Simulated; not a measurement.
# BiPb3N (built on the sites of a database entry of Ca3SbN): cost and accuracy of phonon frequencies

Which level is worth its cost for the vibrations of BiPb3N (built on the sites of a database entry of Ca3SbN)?

Calculated with an electronic-structure code; DFT PBEsol, scalar-relativistic, plane waves, PAW, in the first sound run; inputs show where later runs differ.

This is a report of a sequence of runs, with most program output left out.

The structure was built from a prototype and need not be the compound's stable phase.

## 1. Starting point

Symmetry: Pm-3m, No. 221, cubic system. The conventional cell has a = 4.357 Å, b = 4.357 Å, c = 4.357 Å, α = 90.00°, β = 90.00°, γ = 90.00°. Nearest to Pb lie 2 Bi at 2.18 Å. Bi has 6 Pb at 2.18 Å nearest. Nearest to N lie 12 Pb at 3.08 Å. Farther neighbours and most contacts between anions are not listed.

Coordinates:

```cif
data_structure
_symmetry_space_group_name_H-M 'Pm-3m'
_symmetry_Int_Tables_number 221
_cell_length_a 4.3570
_cell_length_b 4.3570
_cell_length_c 4.3570
_cell_angle_alpha 90.000
_cell_angle_beta 90.000
_cell_angle_gamma 90.000
_cell_volume 82.71
loop_
_atom_site_label
_atom_site_type_symbol
_atom_site_symmetry_multiplicity
_atom_site_Wyckoff_symbol
_atom_site_fract_x
_atom_site_fract_y
_atom_site_fract_z
_atom_site_occupancy
Pb1 Pb 3 c 0.00000 0.50000 0.50000 1
Bi1 Bi 1 b 0.50000 0.50000 0.50000 1
N1 N 1 a 0.00000 0.00000 0.00000 1
```

## 2. Coarse relaxation

The start is far from rest, so a relaxation with loose tolerances brings it close first.

Contents of input.yaml:

```yaml
crystal:
  lattice:
    - [4.35695, 0.0, 0.0]
    - [0.0, 4.35695, 0.0]
    - [0.0, 0.0, 4.35695]
  atoms:
    - { symbol: Pb, position: [0.0, 0.5, 0.5] }
    - { symbol: Pb, position: [0.5, 0.0, 0.5] }
    - { symbol: Pb, position: [0.5, 0.5, 0.0] }
    - { symbol: Bi, position: [0.5, 0.5, 0.5] }
    - { symbol: "N", position: [0.0, 0.0, 0.0] }
kpoints:
  mp_grid: { grid: [6, 6, 6] }
hamiltonian:
  xc: pbesol
scf:
  occupations: { method: gaussian, width: 0.1 }
output:
  forces: true
  stress: true
  eigenvalues: true
relax:
  adjacent_minimum: "off"
  f_tol: 0.05
  max_steps: 80
  cell: { stress_tol: 0.5 }
```

Launch:

```bash
$ dft run input.yaml --threads 4 --pin off --max-ram 14336MiB --backend cpu --events-out ev --progress --plain --runs-dir out
```

Elapsed: 21 s, on 4 threads of Arm Neoverse V1, shared host; peak memory 0.6 GiB.

Step by step:

```tsv
step	energy less that of the first step (eV)	largest force component (eV/Å)	pressure (GPa)	volume (Å³)
1	0.0000	0.0000	188.88	82.71
2	-11.6877	0.0000	114.19	95.40
3	-19.4372	0.0000	68.58	109.34
4	-24.3825	0.0000	38.34	124.56
5	-27.1788	0.0000	17.14	141.14
6	-28.0684	0.0000	0.39	158.10
7*	-29.6334	0.0000	12.17	158.10
8	-30.4384	0.0000	6.54	172.34
9	-30.9063	0.0000	1.35	193.38
10	-30.9304	0.0000	-0.11	202.03
11*	-30.9795	0.0000	0.09	202.03
```

Relaxation steps marked * repeat the geometry before them on a plane-wave basis chosen anew for their cell, so energy and pressure can jump there.

The run keeps the 48 symmetry operations that it works with, so distortions that break them were not tested.

```tsv
cell as run	before	after	change
a (Å)	4.357	5.868	+34.7 %
b (Å)	4.357	5.868	+34.7 %
c (Å)	4.357	5.868	+34.7 %
volume (Å³/atom)	16.54	40.41	+144.3 %
```

The relaxed structure:

```xyz
5
Lattice="5.8678 0.0000 0.0000 0.0000 5.8678 0.0000 0.0000 0.0000 5.8678" Properties=species:S:1:pos:R:3 pbc="T T T"
Pb    0.0000    2.9339    2.9339
Pb    2.9339    0.0000    2.9339
Pb    2.9339    2.9339    0.0000
Bi    2.9339    2.9339    2.9339
N     0.0000    0.0000    0.0000
```

This step gave:

```yaml
pressure: 0.09259 GPa
volume_per_atom: 40.41 Å³
gap_on_the_k_mesh: 0 eV
```

In this step the volume went from 16.54 to 40.41 Å³/atom.

## 3. Relaxation

Harmonic phonons are second derivatives at a point where the forces vanish, and they are wanted at zero stress, so atoms and cell are relaxed first.

input.yaml, as its differences from that of step 2:

```diff
@@ -2,5 +2,5 @@
   lattice:
-    - [4.35695, 0.0, 0.0]
-    - [0.0, 4.35695, 0.0]
-    - [0.0, 0.0, 4.35695]
+    - [5.8677906675, 0.0, 0.0]
+    - [0.0, 5.8677906675, 0.0]
+    - [0.0, 0.0, 5.8677906675]
   atoms:
@@ -21,6 +21,10 @@
   eigenvalues: true
+  write_density: true
+  write_potential: true
+  elf: true
+  volumetric_format: npy
 relax:
   adjacent_minimum: "off"
-  f_tol: 0.05
+  f_tol: 0.005
   max_steps: 80
-  cell: { stress_tol: 0.5 }
+  cell: { stress_tol: 0.05 }
```

It took 9.3 s on 4 threads; peak memory 0.6 GiB.

The steps of the relaxation:

```tsv
step	energy less that of the first step (eV)	largest force component (eV/Å)	pressure (GPa)	volume (Å³)
1	0.0000	0.0000	0.09	202.03
2	0.0000	0.0000	0.00	202.67
3*	-0.0002	0.0000	0.01	202.67
```

Relaxation steps marked * repeat the geometry before them on a plane-wave basis chosen anew for their cell, so energy and pressure can jump there.

Forces are held to the 48 operations that the run works with; a distortion that breaks them can't arise in this run.

```tsv
conventional cell, symmetrised	before	after	change
a (Å)	5.868	5.874	+0.1 %
b (Å)	5.868	5.874	+0.1 %
c (Å)	5.868	5.874	+0.1 %
volume (Å³/atom)	40.41	40.53	+0.3 %
```

The relaxed structure:

```xyz
5
Lattice="5.8740 0.0000 0.0000 0.0000 5.8740 0.0000 0.0000 0.0000 5.8740" Properties=species:S:1:pos:R:3 pbc="T T T"
Pb    0.0000    2.9370    2.9370
Pb    2.9370    0.0000    2.9370
Pb    2.9370    2.9370    0.0000
Bi    2.9370    2.9370    2.9370
N     0.0000    0.0000    0.0000
```

This step gave:

| Property | Result |
| --- | --- |
| pressure | 0.005153 GPa |
| volume per atom | 40.53 Å³ |

Valence density in the ac plane at fractional y = 0.500, with atoms of Pb and Bi within 0.2 Å of it. It is the smooth field of the valence electrons, not physical close to the nuclei.

Ten even steps from '0' (0.01 × 1e0 e/Å³) to '9' (9.07 × 1e0 e/Å³), each cell a mean:
```
0000002674100000
0000001231000000
0000000000000000
0000000000000000
0000000000000000
1100000111000001
5310002453100014
9510003785100037
7410002674100026
3100001232000012
0000000000000000
0000000000000000
0000000000000000
0000000111000000
0000001453100000
0000003795100000
```
Columns run along a (5.9 Å), rows up along c (5.9 Å). Atoms in or near the plane, at fractional coordinates: Pb at (0.00, 0.50), Pb at (0.50, 0.00), Bi at (0.50, 0.50).

ELF in the ac plane at fractional y = 0.500, with atoms of Pb and Bi within 0.2 Å of it. It is the smooth field of the valence electrons, not physical close to the nuclei.

Values, 16 rows by 16 columns, each cell a mean:
```
0.06 0.07 0.10 0.21 0.33 0.40 0.33 0.07 0.03 0.18 0.40 0.37 0.28 0.15 0.08 0.06
0.08 0.08 0.09 0.16 0.28 0.36 0.40 0.32 0.27 0.37 0.39 0.33 0.22 0.12 0.08 0.08
0.16 0.13 0.11 0.12 0.20 0.30 0.35 0.38 0.38 0.37 0.33 0.26 0.16 0.11 0.12 0.15
0.29 0.26 0.19 0.14 0.18 0.26 0.32 0.35 0.35 0.34 0.29 0.22 0.15 0.16 0.22 0.28
0.38 0.36 0.30 0.23 0.24 0.33 0.38 0.39 0.40 0.39 0.37 0.29 0.22 0.26 0.33 0.37
0.39 0.41 0.37 0.30 0.32 0.40 0.42 0.42 0.40 0.43 0.42 0.37 0.29 0.33 0.39 0.40
0.12 0.27 0.39 0.34 0.36 0.41 0.40 0.23 0.17 0.31 0.43 0.39 0.34 0.37 0.37 0.18
0.00 0.11 0.36 0.36 0.37 0.42 0.32 0.11 0.21 0.17 0.40 0.40 0.35 0.38 0.27 0.03
0.03 0.17 0.38 0.35 0.37 0.42 0.36 0.13 0.11 0.23 0.42 0.39 0.35 0.38 0.32 0.07
0.29 0.38 0.39 0.33 0.34 0.41 0.43 0.36 0.32 0.40 0.42 0.38 0.32 0.35 0.40 0.33
0.41 0.39 0.34 0.27 0.28 0.37 0.41 0.42 0.42 0.41 0.40 0.33 0.26 0.30 0.36 0.40
0.34 0.32 0.24 0.18 0.20 0.28 0.34 0.37 0.37 0.36 0.32 0.24 0.18 0.20 0.28 0.33
0.22 0.19 0.14 0.12 0.18 0.27 0.33 0.35 0.36 0.34 0.30 0.23 0.14 0.12 0.16 0.21
0.11 0.09 0.09 0.14 0.24 0.34 0.39 0.38 0.36 0.39 0.37 0.30 0.19 0.11 0.09 0.10
0.07 0.07 0.09 0.19 0.32 0.39 0.38 0.17 0.11 0.27 0.41 0.36 0.26 0.13 0.08 0.07
0.06 0.07 0.11 0.22 0.34 0.41 0.29 0.03 0.00 0.12 0.39 0.38 0.29 0.16 0.08 0.06
```
Columns run along a (5.9 Å), rows up along c (5.9 Å). Atoms in or near the plane, at fractional coordinates: Pb at (0.00, 0.50), Pb at (0.50, 0.00), Bi at (0.50, 0.50).

Electrostatic potential energy in the ac plane at fractional y = 0.500, with atoms of Pb and Bi within 0.2 Å of it. With pseudopotentials it is smooth inside the atoms' cores, unlike the true potential.

Ten even steps from '_' (-68 eV) to '@' (9 eV), each cell a mean:
```
@@@@@@@@@@##====++==++%%@@@@@@@@
@@@@@@@@@@%%**======##@@@@@@@@@@
@@@@@@@@@@@@%%######%%@@@@@@@@@@
@@@@@@@@@@@@@@%%%%@@@@@@@@@@@@@@
%%%%@@@@@@@@%%%%%%%%@@@@@@@@@@%%
++**%%@@@@%%##++==**%%@@@@%%##++
====**%%@@##==____..**%%@@##====
**==++%%%%##..______==%%%%##==++
++==++%%%%##::______++%%%%##====
====##@@@@%%**::..==##%%@@%%**==
####%%@@@@@@%%######%%@@@@@@%%##
@@@@@@@@@@@@@@%%%%@@@@@@@@@@@@@@
@@@@@@@@@@@@@@%%%%%%@@@@@@@@@@@@
@@@@@@@@@@%%##++++**%%@@@@@@@@@@
@@@@@@@@@@##========**%%@@@@@@@@
@@@@@@@@@@##==++**==++%%@@@@@@@@
```
Columns run along a (5.9 Å; values clipped at the 3rd and 97th percentile), rows up along c (5.9 Å). Atoms in or near the plane, at fractional coordinates: Pb at (0.00, 0.50), Pb at (0.50, 0.00), Bi at (0.50, 0.50).

In this step the volume went from 40.41 to 40.53 Å³/atom.

## 4. Relaxing to small forces for the phonons

Phonons need a cell at rest on their own settings, so the relaxation is repeated with tight tolerances on forces and stress, using the mesh and the filling of the phonon run that follows.

Contents of input.yaml:

```yaml
crystal:
  lattice:
    - [5.873950655, 0.0, 0.0]
    - [0.0, 5.873950655, 0.0]
    - [0.0, 0.0, 5.873950655]
  atoms:
    - { symbol: Pb, position: [0.0, 0.5, 0.5] }
    - { symbol: Pb, position: [0.5, 0.0, 0.5] }
    - { symbol: Pb, position: [0.5, 0.5, 0.0] }
    - { symbol: Bi, position: [0.5, 0.5, 0.5] }
    - { symbol: "N", position: [0.0, 0.0, 0.0] }
kpoints:
  mp_grid: { grid: [6, 6, 6] }
hamiltonian:
  xc: pbesol
scf:
  occupations: { method: methfessel_paxton, width: 0.2 }
output:
  forces: true
  stress: true
  eigenvalues: true
relax:
  adjacent_minimum: "off"
  f_tol: 0.001
  max_steps: 60
  cell: { stress_tol: 0.01 }
```

Run time: 8.4 s. Hardware: 4 threads; peak memory 0.6 GiB.

Little changed from the start: no atom moved by 0.005 Å and no cell edge by 0.1 %.

Numbers from this step:

```
pressure        : -0.001209 GPa
volume per atom : 40.50 Å³
```

The forces vanish by symmetry and the pressure is -0.001 GPa, within the tolerances set. The cell now holds 40.50 Å³/atom.

## 5. Phonons at this level, cutoff 420 eV, level PBEsol, PAW

Phonons at the base level, against which the other rungs are read.

input.yaml, the sections that differ from step 4:

```yaml
crystal:
  lattice:
    - [5.8725011716, 0.0, 0.0]
    - [0.0, 5.8725011716, 0.0]
    - [0.0, 0.0, 5.8725011716]
  atoms:
    - { symbol: Pb, position: [0.0, 0.5, 0.5] }
    - { symbol: Pb, position: [0.5, 0.0, 0.5] }
    - { symbol: Pb, position: [0.5, 0.5, 0.0] }
    - { symbol: Bi, position: [0.5, 0.5, 0.5] }
    - { symbol: "N", position: [0.0, 0.0, 0.0] }
output:
  eigenvalues: true
phonons:
  method: dfpt
# kpoints, hamiltonian, scf: as in step 4
# relax: removed
```

Run time: 68 s. Hardware: 4 threads; peak memory 2 GiB; 4.4 min of CPU time.

This step gave:

```yaml
sum_rule_residual_before_enforcement: 2.64e-5 eV/Å²
point_group: m-3m
highest_optical_mode_at_the_zone_centre_no_lo_to_term: 153.6 cm⁻¹
lowest_optical_zone_centre_mode: -179.3 cm⁻¹
```

Patterns of degenerate modes are one choice out of their space. Modes at Γ, with each element's share of the kinetic energy (negative means imaginary):

```tsv
mode	frequency (cm⁻¹)	symmetry	Pb %	Bi %	N %
1	-179.3	T1u	6	0	94
2	-179.3	T1u	6	0	94
3	-179.3	T1u	6	0	94
4	-49.8	T2u	100	0	0
5	-49.8	T2u	100	0	0
6	-49.8	T2u	100	0	0
7	-48.1	T1u	66	30	4
8	-48.1	T1u	66	30	4
9	-48.1	T1u	66	30	4
10	0.0	acoustic	74	25	2
11	0.0	acoustic	74	25	2
12	0.0	acoustic	74	25	2
13	153.6	T1u	55	45	0
14	153.6	T1u	55	45	0
15	153.6	T1u	55	45	0
```

Displacements in mode 2 (-179.3 cm⁻¹), the largest set to 1:
```
Pb1  0.00  0.01 -0.05
Pb2  0.00  0.00 -0.05
Pb3  0.00  0.01  0.01
Bi4  0.00  0.00  0.01
N5   0.00 -0.12  1.00
```

Displacements in mode 7 (-48.1 cm⁻¹), the largest set to 1:
```
Pb1  0.00 -0.59  0.08
Pb2  0.00  0.56  0.08
Pb3  0.00 -0.59 -0.08
Bi4  0.00  0.68 -0.09
N5   0.00 -1.00  0.14
```

Acoustic zeros apart, the lowest mode solved is imaginary, 179.3i cm⁻¹, so the energy falls along it.

## 6. Relaxation at the next level, cutoff 420 eV, level LDA, PAW

LDA is the simplest rung. It overbinds, so a smaller cell is to be expected. The cell is relaxed at this level first, starting from the base cell; the level goes from PBEsol, PAW to LDA, PAW.

This step: DFT LDA, scalar-relativistic, plane waves, PAW.

input.yaml, as its differences from that of step 5:

```diff
@@ -14,3 +14,3 @@
 hamiltonian:
-  xc: pbesol
+  xc: lda
 scf:
@@ -18,4 +18,9 @@
 output:
+  forces: true
+  stress: true
   eigenvalues: true
-phonons:
-  method: dfpt
+relax:
+  adjacent_minimum: "off"
+  f_tol: 0.001
+  max_steps: 60
+  cell: { stress_tol: 0.01 }
```

The job ended after 15 s (4 threads; peak memory 0.58 GiB).

Relaxation path:

```tsv
step	energy less that of the first step (eV)	largest force component (eV/Å)	pressure (GPa)	volume (Å³)
1	0.0000	0.0000	-0.99	202.52
2	-0.0247	0.0000	-0.02	195.80
3	-0.0248	0.0000	0.00	195.69
4*	-0.0221	0.0000	-0.02	195.69
5	-0.0221	0.0000	0.00	195.58
6*	-0.0221	0.0000	0.00	195.58
```

Relaxation steps marked * repeat the geometry before them on a plane-wave basis chosen anew for their cell, so energy and pressure can jump there.

Forces are held to the 48 operations that the run works with; a distortion that breaks them can't arise in this run.

```tsv
conventional cell, symmetrised	before	after	change
a (Å)	5.873	5.805	-1.2 %
b (Å)	5.873	5.805	-1.2 %
c (Å)	5.873	5.805	-1.2 %
volume (Å³/atom)	40.50	39.12	-3.4 %
```

The relaxed structure:

```cif
data_structure
_symmetry_space_group_name_H-M 'P 1'
_symmetry_Int_Tables_number 1
_cell_length_a 5.8047
_cell_length_b 5.8047
_cell_length_c 5.8047
_cell_angle_alpha 90.000
_cell_angle_beta 90.000
_cell_angle_gamma 90.000
_cell_volume 195.58
loop_
_atom_site_label
_atom_site_type_symbol
_atom_site_fract_x
_atom_site_fract_y
_atom_site_fract_z
_atom_site_occupancy
Pb1 Pb 0.00000 0.50000 0.50000 1
Pb2 Pb 0.50000 0.00000 0.50000 1
Pb3 Pb 0.50000 0.50000 0.00000 1
Bi4 Bi 0.50000 0.50000 0.50000 1
N5 N 0.00000 0.00000 0.00000 1
```

Numbers from this step:

```yaml
pressure: -1.78e-4 GPa
volume_per_atom: 39.12 Å³
```

The volume is 39.12 Å³/atom, -3.4 % against the base level.

## 7. Phonons at this level, cutoff 420 eV, level LDA, PAW

Phonons at this level's own cell.

input.yaml, the sections that differ from step 6:

```yaml
crystal:
  lattice:
    - [5.8046734158, 0.0, 0.0]
    - [0.0, 5.8046734158, 0.0]
    - [0.0, 0.0, 5.8046734158]
  atoms:
    - { symbol: Pb, position: [0.0, 0.5, 0.5] }
    - { symbol: Pb, position: [0.5, 0.0, 0.5] }
    - { symbol: Pb, position: [0.5, 0.5, 0.0] }
    - { symbol: Bi, position: [0.5, 0.5, 0.5] }
    - { symbol: "N", position: [0.0, 0.0, 0.0] }
output:
  eigenvalues: true
phonons:
  method: dfpt
# kpoints, hamiltonian, scf: as in step 6
# relax: removed
```

Run time: 67 s. Hardware: 4 threads; peak memory 1.9 GiB.

The highest optical mode at the zone centre (no LO-TO term) is 160.0 cm⁻¹, +6.5 cm⁻¹ against the base run, at a volume -3.4 % from the base. Acoustic zeros apart, the lowest mode solved is imaginary, 186.1i cm⁻¹, so the energy falls along it.

## 8. Relaxation at the next level, cutoff 420 eV, level PBE, PAW

PBE is the common GGA; it tends to give cells a little large. The cell is relaxed at this level first, starting from the base cell; the level goes from PBEsol, PAW to PBE, PAW.

This step: DFT PBE, scalar-relativistic, plane waves, PAW.

input.yaml, as its differences from that of step 7:

```diff
@@ -2,5 +2,5 @@
   lattice:
-    - [5.8046734158, 0.0, 0.0]
-    - [0.0, 5.8046734158, 0.0]
-    - [0.0, 0.0, 5.8046734158]
+    - [5.8725011716, 0.0, 0.0]
+    - [0.0, 5.8725011716, 0.0]
+    - [0.0, 0.0, 5.8725011716]
   atoms:
@@ -14,3 +14,3 @@
 hamiltonian:
-  xc: lda
+  xc: pbe
 scf:
@@ -18,4 +18,9 @@
 output:
+  forces: true
+  stress: true
   eigenvalues: true
-phonons:
-  method: dfpt
+relax:
+  adjacent_minimum: "off"
+  f_tol: 0.001
+  max_steps: 60
+  cell: { stress_tol: 0.01 }
```

Elapsed: 17 s, on 4 threads; peak memory 0.66 GiB.

Step by step:

```tsv
step	energy less that of the first step (eV)	largest force component (eV/Å)	pressure (GPa)	volume (Å³)
1	0.0000	0.0000	1.60	202.52
2	-0.0521	0.0000	0.09	213.71
3	-0.0520	0.0000	0.01	214.40
4*	-0.0573	0.0000	0.04	214.40
5	-0.0572	0.0000	0.00	214.71
6*	-0.0574	0.0000	0.00	214.71
```

Relaxation steps marked * repeat the geometry before them on a plane-wave basis chosen anew for their cell, so energy and pressure can jump there.

The run keeps the 48 symmetry operations that it works with, so distortions that break them were not tested.

```tsv
conventional cell, symmetrised	before	after	change
a (Å)	5.873	5.988	+2.0 %
b (Å)	5.873	5.988	+2.0 %
c (Å)	5.873	5.988	+2.0 %
volume (Å³/atom)	40.50	42.94	+6.0 %
```

Final coordinates:

```xyz
5
Lattice="5.9880 0.0000 0.0000 0.0000 5.9880 0.0000 0.0000 0.0000 5.9880" Properties=species:S:1:pos:R:3 pbc="T T T"
Pb    0.0000    2.9940    2.9940
Pb    2.9940    0.0000    2.9940
Pb    2.9940    2.9940    0.0000
Bi    2.9940    2.9940    2.9940
N     0.0000    0.0000    0.0000
```

The volume is 42.94 Å³/atom, +6.0 % against the base level.

The cell grew by 6.0 % in volume.

## 9. Phonons at this level, cutoff 420 eV, level PBE, PAW

input.yaml, the sections that differ from step 8:

```yaml
crystal:
  lattice:
    - [5.9880143459, 0.0, 0.0]
    - [0.0, 5.9880143459, 0.0]
    - [0.0, 0.0, 5.9880143459]
  atoms:
    - { symbol: Pb, position: [0.0, 0.5, 0.5] }
    - { symbol: Pb, position: [0.5, 0.0, 0.5] }
    - { symbol: Pb, position: [0.5, 0.5, 0.0] }
    - { symbol: Bi, position: [0.5, 0.5, 0.5] }
    - { symbol: "N", position: [0.0, 0.0, 0.0] }
output:
  eigenvalues: true
phonons:
  method: dfpt
# kpoints, hamiltonian, scf: as in step 8
# relax: removed
```

The job ended after 97 s (4 threads; peak memory 2.2 GiB; 6.3 min of CPU time).

Patterns of degenerate modes are one choice out of their space. The modes at Γ (shares of kinetic energy by element, %) (negative means imaginary):

```tsv
mode	frequency (cm⁻¹)	symmetry	Pb %	Bi %	N %
1	-170.2	T1u	6	0	94
2	-170.2	T1u	6	0	94
3	-170.2	T1u	6	0	94
4	-47.5	T2u	100	0	0
5	-47.5	T2u	100	0	0
6	-47.5	T2u	100	0	0
7	-45.0	T1u	65	30	5
8	-45.0	T1u	65	30	5
9	-45.0	T1u	65	30	5
10	0.0	acoustic	74	25	2
11	0.0	acoustic	74	25	2
12	0.0	acoustic	74	25	2
13	140.9	T1u	55	45	0
14	140.9	T1u	55	45	0
15	140.9	T1u	55	45	0
```

Displacements in mode 1 (-170.2 cm⁻¹), the largest set to 1:
```
Pb1  0.00  0.00 -0.05
Pb2  0.00  0.00 -0.05
Pb3  0.00  0.00  0.01
Bi4  0.00  0.00  0.01
N5   0.00 -0.10  1.00
```

Displacements in mode 4 (-47.5 cm⁻¹), the largest set to 1:
```
Pb1  0.00 -1.00 -0.65
Pb2  0.55  0.00  0.65
Pb3 -0.55  1.00  0.00
Bi4  0.00  0.00  0.00
N5   0.00  0.00  0.00
```

The highest optical mode at the zone centre (no LO-TO term) is 140.9 cm⁻¹, -12.7 cm⁻¹ against the base run, at a volume +6.0 % from the base. Acoustic zeros apart, the lowest mode solved is imaginary, 170.2i cm⁻¹, so the energy falls along it.

[end of part 1 of 2]

[Logs are printed without paths, hosts, clocks, repeated set-up lines and the standing remarks that a program may print on its own settings, such as how far it seeks lower states.]

[Hosts, paths, dates, database ids (printed as entryN), source tags and the programs' standing remarks are cut or masked in the printed files.]
